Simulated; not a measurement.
# What TiSi (model cell, started as CsCl type) distorts into, part 2 of 2

Aim: this structure of TiSi (model cell, started as CsCl type) is to be tested for unstable modes, and one is followed downhill.

DFT PBEsol, scalar-relativistic, plane waves, PAW.

So far, highest frequency on the path or at a solved wavevector (cm⁻¹): step 2 (the dispersion) 305. Also lowest frequency on the path (cm⁻¹): step 2 -194.

The structure was built from a prototype and need not be the compound's stable phase.

## Step 5: Energy along the mode, all amplitudes (two of the runs are shown above)

An imaginary frequency means negative curvature, so the energy should fall and then rise again as anharmonic terms take over.

Numbers from this step:

* depth at the lowest point sampled: 72.89 meV/atom
* largest atomic shift at that point: 0.32 Å

Energy from the parent against largest atomic shift:

```tsv
largest atomic shift (Å)	energy from the parent (meV/atom)
0.000	0
0.040	-3.01
0.080	-11.5
0.140	-30.4
0.220	-57.8
0.320	-72.9
0.450	-21.1
0.600	193
```

Displacement at unit largest shift by atom:

```tsv
atom	x (Å)	y (Å)	z (Å)	size
Ti1	0.000	0.641	0.370	0.740
Ti2	0.000	-0.641	-0.370	0.740
Si3	0.000	-0.500	-0.866	1.000
Si4	0.000	0.500	0.866	1.000
```

The lowest of the steps tried is at 0.32 Å, 72.9 meV/atom below the parent; the bottom of the well need not coincide with a step.

## Step 6: Relaxation from the frozen mode

Starting from the lowest point found, all atoms and the cell are let go, so that strain and other modes of the same symmetry can join in.

input.yaml reads:

```yaml
crystal:
  lattice:
    - [-3.0785452698, 0.0, 0.0]
    - [0.0, -3.0785452698, -3.0785452698]
    - [0.0, -3.0785452698, 3.0785452698]
  atoms:
    - { symbol: Ti, position: [0.0, -0.0525764656, -0.0140719504] }
    - { symbol: Ti, position: [0.0, 0.5525764656, 0.5140719504] }
    - { symbol: Si, position: [0.5, 0.0710012465, 0.4809967062] }
    - { symbol: Si, position: [0.5, 0.4289987535, 0.0190032938] }
kpoints:
  mp_grid: { grid: [12, 8, 8] }
hamiltonian:
  xc: pbesol
scf:
  occupations: { method: methfessel_paxton, width: 0.15 }
output:
  forces: true
  stress: true
  eigenvalues: true
relax:
  adjacent_minimum: "off"
  f_tol: 0.002
  max_steps: 120
  cell: { stress_tol: 0.03 }
```

Run with:

```
dft run input.yaml --threads 4 --pin off --max-ram 7168MiB --backend cpu --events-out ev --progress --plain --runs-dir out
```

Numbers of over 12 decimals in the logs are rounded to 6 here.

Log:

```text
[...]
Crystal: 4 atoms, lattice volume = 58.353 Å³
Basis set: ecut = 420 eV, 1139 PW (Γ), exchange–correlation on 48×60×60 points (8 copies of the dense FFT grid, shifted against one another)
Bands: 20, of which v1, the nominal top of the filled ones, is band 16 counted from 1 (15 counted from 0)
Symmetry: 4 space group operations
[...]
k-points: 238 of 768
[...]
SCF iter   1: F=—  HF=-6192.489060 eV  |F-HF|=—  |Δ(HF+E_count)|=         —  Δρ=7.21e-3  dr2=2.82e-2  ethr=1.77e-3  ⟨swp⟩=5.2  Hψ=22338  notcnv=0
[...]
SCF iter   6: F=-6192.479854 eV  HF=-6192.479854 eV  |F-HF|=2.42e-8  |Δ(HF+E_count)|=   1.21e-7  S|Δr|=    0.00e0  Δρ=8.32e-6  dr2=3.24e-8  ethr=3.13e-10  ⟨swp⟩=5.2  Hψ=19945  notcnv=0
SCF 1 converged in 6 iterations: F = -6192.479854 eV  dr2 = 3.24e-8
[...]
relax step   1: F+E_penalty+E_count = -6192.47985367 eV  Δ(F+E_penalty+E_count) = +0.000e0 eV  max|allowed force component| = 2.146e-1 eV/Å  Δτ_max = 0.0000 Å  P = -1.841 GPa  Ω = 58.353 Å³  (6 SCF iters, dr2 threshold 1.00e-7 eV, accepted)
Crystal: 4 atoms, lattice volume = 56.967 Å³
Basis set: ecut = 420 eV, 1111 PW (Γ), exchange–correlation on 48×60×60 points (8 copies of the dense FFT grid, shifted against one another)
[...]
SCF iter   6: F=-6192.559549 eV  HF=-6192.559549 eV  |F-HF|=9.33e-9  |Δ(HF+E_count)|=   3.09e-7  S|Δr|=    0.00e0  Δρ=8.70e-6  dr2=2.96e-8  ethr=1.25e-9  ⟨swp⟩=6.0  Hψ=22377  notcnv=0
SCF 2 converged in 6 iterations: F = -6192.559549 eV  dr2 = 2.96e-8
relax step   2: F+E_penalty+E_count = -6192.55954930 eV  Δ(F+E_penalty+E_count) = -7.970e-2 eV  max|allowed force component| = 1.488e-1 eV/Å  Δτ_max = 0.0258 Å  P = +1.445 GPa  Ω = 56.967 Å³  energy of the carried Pulay correction = +2.167e-4 eV  (6 SCF iters, dr2 threshold 4.00e-7 eV, accepted)
Crystal: 4 atoms, lattice volume = 55.542 Å³
Basis set: ecut = 420 eV, 1073 PW (Γ), exchange–correlation on 48×60×60 points (8 copies of the dense FFT grid, shifted against one another)
[...]
SCF iter   6: F=-6192.760272 eV  HF=-6192.760272 eV  |F-HF|=1.94e-8  |Δ(HF+E_count)|=   6.88e-7  S|Δr|=    0.00e0  Δρ=1.24e-5  dr2=6.20e-8  ethr=1.25e-9  ⟨swp⟩=7.2  Hψ=25329  notcnv=0
SCF 3 converged in 6 iterations: F = -6192.760272 eV  dr2 = 6.20e-8
relax step   3: F+E_penalty+E_count = -6192.76027166 eV  Δ(F+E_penalty+E_count) = -2.007e-1 eV  max|allowed force component| = 4.539e-1 eV/Å  Δτ_max = 0.0323 Å  P = +4.975 GPa  Ω = 55.542 Å³  energy of the carried Pulay correction = +4.448e-4 eV  (6 SCF iters, dr2 threshold 4.00e-7 eV, accepted)
[... from here on, the SCF cycles and remarks between the steps are left out ...]
relax step   4: F+E_penalty+E_count = -6192.99920946 eV  Δ(F+E_penalty+E_count) = -2.389e-1 eV  max|allowed force component| = 7.469e-1 eV/Å  Δτ_max = 0.0342 Å  P = +6.505 GPa  Ω = 54.656 Å³  energy of the carried Pulay correction = +5.897e-4 eV  (6 SCF iters, dr2 threshold 4.00e-7 eV, accepted)
relax step   5: F+E_penalty+E_count = -6193.21501339 eV  Δ(F+E_penalty+E_count) = -2.158e-1 eV  max|allowed force component| = 2.499e-1 eV/Å  Δτ_max = 0.1047 Å  P = +0.415 GPa  Ω = 56.135 Å³  energy of the carried Pulay correction = +3.492e-4 eV  (6 SCF iters, dr2 threshold 4.00e-7 eV, accepted)
relax step   6: F+E_penalty+E_count = -6193.24848672 eV  Δ(F+E_penalty+E_count) = -3.347e-2 eV  max|allowed force component| = 8.059e-2 eV/Å  Δτ_max = 0.0560 Å  P = -0.624 GPa  Ω = 56.543 Å³  energy of the carried Pulay correction = +2.841e-4 eV  (6 SCF iters, dr2 threshold 4.00e-7 eV, accepted)
relax step   7: F+E_penalty+E_count = -6193.25096327 eV  Δ(F+E_penalty+E_count) = -2.477e-3 eV  max|allowed force component| = 8.524e-2 eV/Å  Δτ_max = 0.0042 Å  P = +0.261 GPa  Ω = 56.229 Å³  energy of the carried Pulay correction = +3.342e-4 eV  (5 SCF iters, dr2 threshold 4.00e-7 eV, accepted)
relax step   8: F+E_penalty+E_count = -6193.25204790 eV  Δ(F+E_penalty+E_count) = -1.085e-3 eV  max|allowed force component| = 8.612e-3 eV/Å  Δτ_max = 0.0062 Å  P = +0.055 GPa  Ω = 56.305 Å³  energy of the carried Pulay correction = +3.220e-4 eV  (4 SCF iters, dr2 threshold 4.00e-7 eV, accepted)
relax step   9: F+E_penalty+E_count = -6193.25206735 eV  Δ(F+E_penalty+E_count) = -1.945e-5 eV  max|allowed force component| = 2.210e-3 eV/Å  Δτ_max = 0.0005 Å  P = +0.019 GPa  Ω = 56.317 Å³  energy of the carried Pulay correction = +3.201e-4 eV  (3 SCF iters, dr2 threshold 5.66e-8 eV, accepted)
relax step  10: F+E_penalty+E_count = -6193.25206775 eV  Δ(F+E_penalty+E_count) = -4.057e-7 eV  max|allowed force component| = 6.295e-5 eV/Å  Δτ_max = 0.0001 Å  P = -0.001 GPa  Ω = 56.323 Å³  energy of the carried Pulay correction = +3.191e-4 eV  (4 SCF iters, dr2 threshold 3.37e-9 eV, accepted)
relax step  11: F+E_penalty+E_count = -6193.26751828 eV  Δ(F+E_penalty+E_count) = -1.545e-2 eV  max|allowed force component| = 1.256e-2 eV/Å  Δτ_max = 0.0000 Å  P = +0.454 GPa  Ω = 56.323 Å³  stress off target by 1.21e0 GPa  SCF on the basis re-selected at this cell (its energy is not comparable with the rows above)  (7 SCF iters)
relax step  12: F+E_penalty+E_count = -6193.26880095 eV  Δ(F+E_penalty+E_count) = -1.283e-3 eV  max|allowed force component| = 5.697e-3 eV/Å  Δτ_max = 0.0042 Å  P = +0.100 GPa  Ω = 56.458 Å³  energy of the carried Pulay correction = -2.438e-5 eV  (4 SCF iters, dr2 threshold 4.00e-7 eV, accepted)
relax step  13: F+E_penalty+E_count = -6193.26887631 eV  Δ(F+E_penalty+E_count) = -7.536e-5 eV  max|allowed force component| = 1.211e-3 eV/Å  Δτ_max = 0.0020 Å  P = +0.001 GPa  Ω = 56.498 Å³  energy of the carried Pulay correction = -3.214e-5 eV  (4 SCF iters, dr2 threshold 1.35e-7 eV, accepted)
[...]
SCF iter   5: F=-6193.268914 eV  HF=-6193.268914 eV  |F-HF|=1.82e-12  |Δ(HF+E_count)|=  1.66e-10  S|Δr|=    0.00e0  Δρ=1.04e-7  dr2=3.63e-12  ethr=1.00e-12  ⟨swp⟩=3.9  Hψ=21001  notcnv=0
SCF 14 converged in 5 iterations: F = -6193.268914 eV  dr2 = 3.63e-12
relax step  14: F+E_penalty+E_count = -6193.26891403 eV  Δ(F+E_penalty+E_count) = -3.772e-5 eV  max|allowed force component| = 1.204e-3 eV/Å  Δτ_max = 0.0000 Å  P = +0.003 GPa  Ω = 56.498 Å³  stress off target by 1.58e-2 GPa  SCF on the basis re-selected at this cell (its energy is not comparable with the rows above)  (5 SCF iters)
[...]
SCF converged after 5 iterations
[...]
Free energy (F): -6193.268914 eV
[...]
Internal energy: -6193.269492 eV  (E = F + TS)
E sigma→0 (E₀):  -6193.269059 eV
Entropy (-TS):   0.000578 eV (0.145 meV/atom)
Fermi energy:    13.984750 eV
[...]
--- Forces (eV/Å), atoms counted from 1 ---
  atom   1  Ti     0.00000000    -0.00120435    -0.00006912
  atom   2  Ti     0.00000000     0.00120435     0.00006912
  atom   3  Si     0.00000000     0.00002746     0.00028987
  atom   4  Si     0.00000000    -0.00002746    -0.00028987
  max |Σ_I F_I| component: 0.00e0 eV/Å
--- Stress (GPa, compression-positive) ---
       -0.012061       0.000000       0.000000
        0.000000       0.015643       0.001323
        0.000000       0.001323       0.004187
  P = ⅓ Tr σ = 0.0026 GPa (0.026 kbar)
--- Band table (eV; the first three rows and the last of 238) ---
  k-point 0: bands = [... 12 lower, 11.1412, 11.9247, 12.4203, 12.5270, 15.6351, 15.8764, 16.0114, 16.4505]
  k-point 1: bands = [... 12 lower, 11.1719, 11.9750, 12.3931, 12.7304, 15.5141, 15.8908, 15.9904, 16.4210]
  k-point 2: bands = [... 12 lower, 10.7889, 12.1372, 12.4717, 12.9481, 15.3196, 15.9036, 15.9606, 16.3507]
  k-point 237: bands = [... 12 lower, 10.9011, 11.0684, 12.4720, 12.8278, 14.1062, 14.1411, 14.3946, 15.0060]
--- Relaxed structure (12 steps of the walk, 12 accepted, 2 SCFs on fresh bases) ---
  F+E_penalty+E_count = -6193.26891403 eV   max|allowed force component| = 1.204e-3 eV/Å   (the final SCF, on the basis selected at the relaxed cell)
  cell:  # Å, volume = 56.4979 Å³
    - [-2.681898, 0.0, 0.0]
    - [0.0, -3.606257, -2.920776]
    - [0.0, -3.606295, 2.920813]
  atoms:
    - { symbol: Ti, position: [0.0, -0.039190, -0.039186] }
    - { symbol: Ti, position: [0.0, 0.539190, 0.539186] }
    - { symbol: Si, position: [0.500000, 0.043583, 0.456419] }
    - { symbol: Si, position: [0.500000, 0.456417, 0.043581] }
```

It took 50 s on 4 threads of Arm Neoverse V2, shared host; peak memory 0.55 GiB.

Relaxation path:

```tsv
step	energy less that of the first step (eV)	largest force component (eV/Å)	pressure (GPa)	volume (Å³)
1	0.0000	0.2145	-1.84	58.35
2	-0.0797	0.1488	1.45	56.97
3	-0.2804	0.4539	4.98	55.54
4	-0.5194	0.7469	6.51	54.66
5	-0.7352	0.2499	0.42	56.13
6	-0.7686	0.0806	-0.62	56.54
7	-0.7711	0.0852	0.26	56.23
8	-0.7722	0.0086	0.06	56.30
9	-0.7722	0.0022	0.02	56.32
10	-0.7722	0.0001	0.00	56.32
11*	-0.7877	0.0126	0.45	56.32
12	-0.7889	0.0057	0.10	56.46
13	-0.7890	0.0012	0.00	56.50
14*	-0.7891	0.0012	0.00	56.50
```

Relaxation steps marked * repeat the geometry before them on a plane-wave basis chosen anew for their cell, so energy and pressure can jump there.

The run keeps the 4 symmetry operations that it works with, so distortions that break them were not tested.

```tsv
cell as run	before	after	change
a (Å)	3.079	2.682	-12.9 %
b (Å)	4.354	4.641	+6.6 %
c (Å)	4.354	4.641	+6.6 %
α (°)	90.00	78.01	-13.3 %
volume (Å³/atom)	14.59	14.12	-3.2 %
```

The atoms that moved most (Å, as changes of fractional coordinates times the final cell):

```tsv
atom	dx	dy	dz	length
Si3	0.000	0.188	0.008	0.188
Si4	0.000	-0.188	-0.008	0.188
Ti2	0.000	-0.042	0.112	0.120
Ti1	0.000	0.042	-0.112	0.120
```

Final coordinates:

```xyz
4
Lattice="-2.6819 0.0000 0.0000 0.0000 -3.6063 -2.9208 0.0000 -3.6063 2.9208" Properties=species:S:1:pos:R:3 pbc="T T T"
Ti    0.0000    0.2826    0.0000
Ti    0.0000   -3.8889    0.0000
Si   -1.3409   -1.8032    1.2058
Si   -1.3409   -1.8031   -1.2058
```

This step gave:

| Quantity | Value |
| --- | --- |
| pressure | 0.002590 GPa |
| volume per atom | 14.12 Å³ |

The distorted start has space group P2/m; the relaxation ends in Cmmm.

## Step 7: Modes of the new phase, k-mesh 12×8×8

A relaxed structure may still be a saddle point, so its zone-centre modes are computed. No field response is asked, since the mesh shows no gap.

input.yaml, the sections that differ from step 6:

```yaml
crystal:
  lattice:
    - [-2.6818980727, 0.0, 0.0]
    - [0.0, -3.6062574293, -2.9207757397]
    - [0.0, -3.6062951783, 2.9208134886]
  atoms:
    - { symbol: Ti, position: [0.0, -0.0391901055, -0.0391864589] }
    - { symbol: Ti, position: [0.0, 0.5391901055, 0.5391864589] }
    - { symbol: Si, position: [0.5, 0.043583364, 0.4564194229] }
    - { symbol: Si, position: [0.5, 0.456416636, 0.0435805771] }
output:
  eigenvalues: true
phonons:
  method: dfpt
# kpoints, hamiltonian, scf: as in step 6
# relax: removed
```

Log:

```text
Warning: 4 symmetry operations that the atoms keep within the bar at which the run's group was sought (crystal.symmetry.tolerance 1.0e-5, or twice it) were not taken beside the 4 unitary ones that the detection took (of a slab, those that keep its plane). If the more symmetric cell is meant, write the vectors of crystal.lattice to more decimals, or, with the positions in fractional coordinates, give it by lengths and [...]
zone centre: on kpoints.mp_grid the ground state, and the responses unless they are solved on pairs of k-points, stand on 238 of the mesh's 768 k-points, reduced under 2 symmetry operations, with k and −k counted as one. Each operation leaves every solved displacement unchanged or reverses it
[...]
Crystal: 4 atoms, lattice volume = 56.498 Å³
Basis set: ecut = 420 eV, 1105 PW (Γ), exchange–correlation on 36×64×64 points (8 copies of the dense FFT grid, shifted against one another)
Bands: 20, of which v1, the nominal top of the filled ones, is band 16 counted from 1 (15 counted from 0)
Symmetry: 4 space group operations
k-points: 238 of 768 (irreducible under 2 space group operations, time reversal used)
[...]
SCF iter   1: F=—  HF=-6193.271387 eV  |F-HF|=—  |Δ(HF+E_count)|=         —  Δρ=4.94e-3  dr2=9.14e-3  ethr=1.77e-3  ⟨swp⟩=5.1  Hψ=48706  notcnv=0
automatic band count: the SCF goes on with 24 bands, as 20 were too few: they end inside the smearing window of the response
[...]
SCF iter   2: F=—  HF=-6193.269564 eV  |F-HF|=—  |Δ(HF+E_count)|=   1.82e-3  S|Δr|=    0.00e0  Δρ=2.65e-3  dr2=3.05e-3  ethr=2.86e-5  ⟨swp⟩=1.0  Hψ=7633  notcnv=0
[...]
SCF iter   8: F=-6193.268914 eV  HF=-6193.268914 eV  |F-HF|=7.28e-12  |Δ(HF+E_count)|=  5.18e-11  S|Δr|=    0.00e0  Δρ=1.36e-7  dr2=9.12e-12  ethr=1.00e-12  ⟨swp⟩=8.2  Hψ=26677  notcnv=0
SCF 1 converged in 8 iterations: F = -6193.268914 eV  dr2 = 9.12e-12
[...]
DFPT response loops at Γ: preconditioner auto → Kerker (q_TF=auto, 2.482 Å⁻¹) (partly filled bands, converged f_vac=0.000); β = 1.00, the filter's whole step (`scf.mixing.beta` (0.50) is not read by the response loops under this deck's `scf.mixing.preconditioner`; to damp them name `kerker` or `kerker_dos`, under which they read `scf.mixing.beta`, and type it under 1.00, their step now; both keys bind the ground state too); Broyden in place of MSR1
SCF converged after 8 iterations
[...]
Free energy (F): -6193.268914 eV
[...]
Internal energy: -6193.269492 eV  (E = F + TS)
E sigma→0 (E₀):  -6193.269059 eV
Entropy (-TS):   0.000578 eV (0.145 meV/atom)
Fermi energy:    13.984750 eV
[...]
--- Band table (eV; the first three rows and the last of 238) ---
  k-point 0: bands = [... 12 lower, 11.1412, 11.9247, 12.4203, 12.5270, 15.6351, 15.8764, 16.0114, 16.4505, ... 4 higher]
  k-point 1: bands = [... 12 lower, 11.1719, 11.9750, 12.3931, 12.7304, 15.5141, 15.8908, 15.9904, 16.4210, ... 4 higher]
  k-point 2: bands = [... 12 lower, 10.7889, 12.1372, 12.4717, 12.9481, 15.3196, 15.9036, 15.9606, 16.3507, ... 4 higher]
  k-point 237: bands = [... 12 lower, 10.9011, 11.0684, 12.4720, 12.8278, 14.1062, 14.1411, 14.3946, 15.0060, ... 4 higher]
--- Phonons (Γ-DFPT): 6 representative perturbations + reference, on 238 of 768 k-points (Σ response iterations 18) ---
  k mesh reduced under 2 symmetry operations, with k and −k counted as one. Each operation leaves every solved displacement unchanged or reverses it
  ASR residual: 7.110e-5 → 0.000e0 eV/Å²; symmetrization residual: 6.283e-7 eV/Å²
  ASR residual per site (eV/Å²): 7.11e-5 7.11e-5 3.14e-5 3.14e-5
  Γ frequencies (cm⁻¹): -35.20 0.00 0.00 0.00 162.81 188.68 195.38 223.25 277.34 334.49 334.50 417.52
  non-analytic LO–TO correction: not included (Born effective charges unavailable; polar crystals: no LO–TO splitting at Γ)
```

Elapsed: 41 s, on 4 threads; peak memory 1.2 GiB.

Numbers from this step:

| Property | Result |
| --- | --- |
| sum-rule residual before enforcement | 7.11e-5 eV/Å² |
| point group | 2/m |
| highest optical mode at the zone centre (no LO-TO term) | 417.5 cm⁻¹ |
| lowest optical zone-centre mode | -35.2 cm⁻¹ |

Patterns of degenerate modes are one choice out of their space. The modes at Γ (shares of kinetic energy by element, %) (negative means imaginary):

```tsv
mode	frequency (cm⁻¹)	symmetry	Ti %	Si %
1	-35.2	Bg	100	0
2	0.0	acoustic	63	37
3	0.0	acoustic	63	37
4	0.0	acoustic	63	37
5	162.8	Ag	62	38
6	188.7	Ag	87	13
7	195.4	Bg	0	100
8	223.2	Au	37	63
9	277.3	Bu	37	63
10	334.5	not assigned	38	62
11	334.5	not assigned	37	63
12	417.5	Ag	13	87
```

Displacements in mode 1 (-35.2 cm⁻¹), the largest set to 1:
```
Ti1  1.00  0.00  0.00
Ti2 -1.00  0.00  0.00
Si3  0.00  0.00  0.00
Si4  0.00  0.00  0.00
```

Displacements in mode 9 (277.3 cm⁻¹), the largest set to 1:
```
Ti1  0.00  0.00 -0.59
Ti2  0.00  0.00 -0.59
Si3  0.00  0.00  1.00
Si4  0.00  0.00  1.00
```

Before it was imposed, the acoustic sum rule was missed by 7.1e-5 eV/Å². Small misses are needed for a sound result but don't prove that mesh and cutoff are converged. The lowest optical mode is imaginary, 35.2i cm⁻¹, so the energy falls along it.

## Step 8: The phases reached

The phases reached along the modes that were followed are set side by side.

Energies are those of the first relaxation, on the mesh of the frozen mode; space group, volume and gap are those of the last relaxation. Phases, by row:

```tsv
mode frozen in	space group	energy from parent (meV/atom)	volume (Å³/atom)	gap on mesh (eV)	lowest zone-centre optical mode (cm⁻¹)	largest shift (Å)
parent	Pm-3m	0	14.59	0	–	–
q = (0, 0.25, 0.25), 194i cm⁻¹	Pmma	-204.2	14.1	0	-128.7	0.752
q = (0, -0.5, -0.5), 191i cm⁻¹	Pmma	-171.4	14.21	0	-72	0.347
q = (0, -0.5, -0.5), 191i cm⁻¹	Cmmm	-270.2	14.12	0	-35	0.282
q = (0, -0.5, -0.5), 191i cm⁻¹	Cmmm	-270.2	14.12	0	-35.2	0.283
```

## Step 9: Outcome

```
unstable mode of the parent                                                      : q = (0, -0.5, -0.5), 191i cm⁻¹
depth at the lowest point sampled                                                : 72.9 meV/atom
largest atomic shift at that point                                               : 0.32 Å
space group reached (within 0.01 Å)                                              : Cmmm
energy gained over the parent (first relaxation, on the mesh of the frozen mode) : 270 meV/atom
volume per atom, phase reached                                                   : 14.1 Å³
lowest optical zone-centre mode, phase reached                                   : -35.2 cm⁻¹
highest optical mode at the zone centre (no LO-TO term), phase reached           : 418 cm⁻¹
```

In words: Along this mode the structure falls into Cmmm, 270 meV/atom below the parent. At the parent's cell the well is 72.89 meV/atom deep on the steps tried, with its lowest point at a shift of 0.32 Å. Relaxing atoms and cell changes the gain by +197.28 meV/atom against the lowest step (energies at zero smearing). Most of the total comes from this relaxation. The new phase still has an imaginary mode at the zone centre of its cell, so it is a saddle point on the way to a lower structure. Of the 4 patterns followed to their end from this parent, this one reaches the lowest energy. Each path keeps the symmetry of its pattern, so a lower phase may lie along a pattern not tried. With no gap, or one that is small against the smearing, the frequencies hang on the k mesh and the smearing, most of all near Kohn anomalies. The starting cell was built on a prototype and not taken from a measurement, so the phase need not exist.

[Logs are printed without paths, hosts, clocks, repeated set-up lines and the standing remarks that a program may print on its own settings, such as how far it seeks lower states.]

[Hosts, paths, dates, database ids (printed as entryN), source tags and the programs' standing remarks are cut or masked in the printed files.]
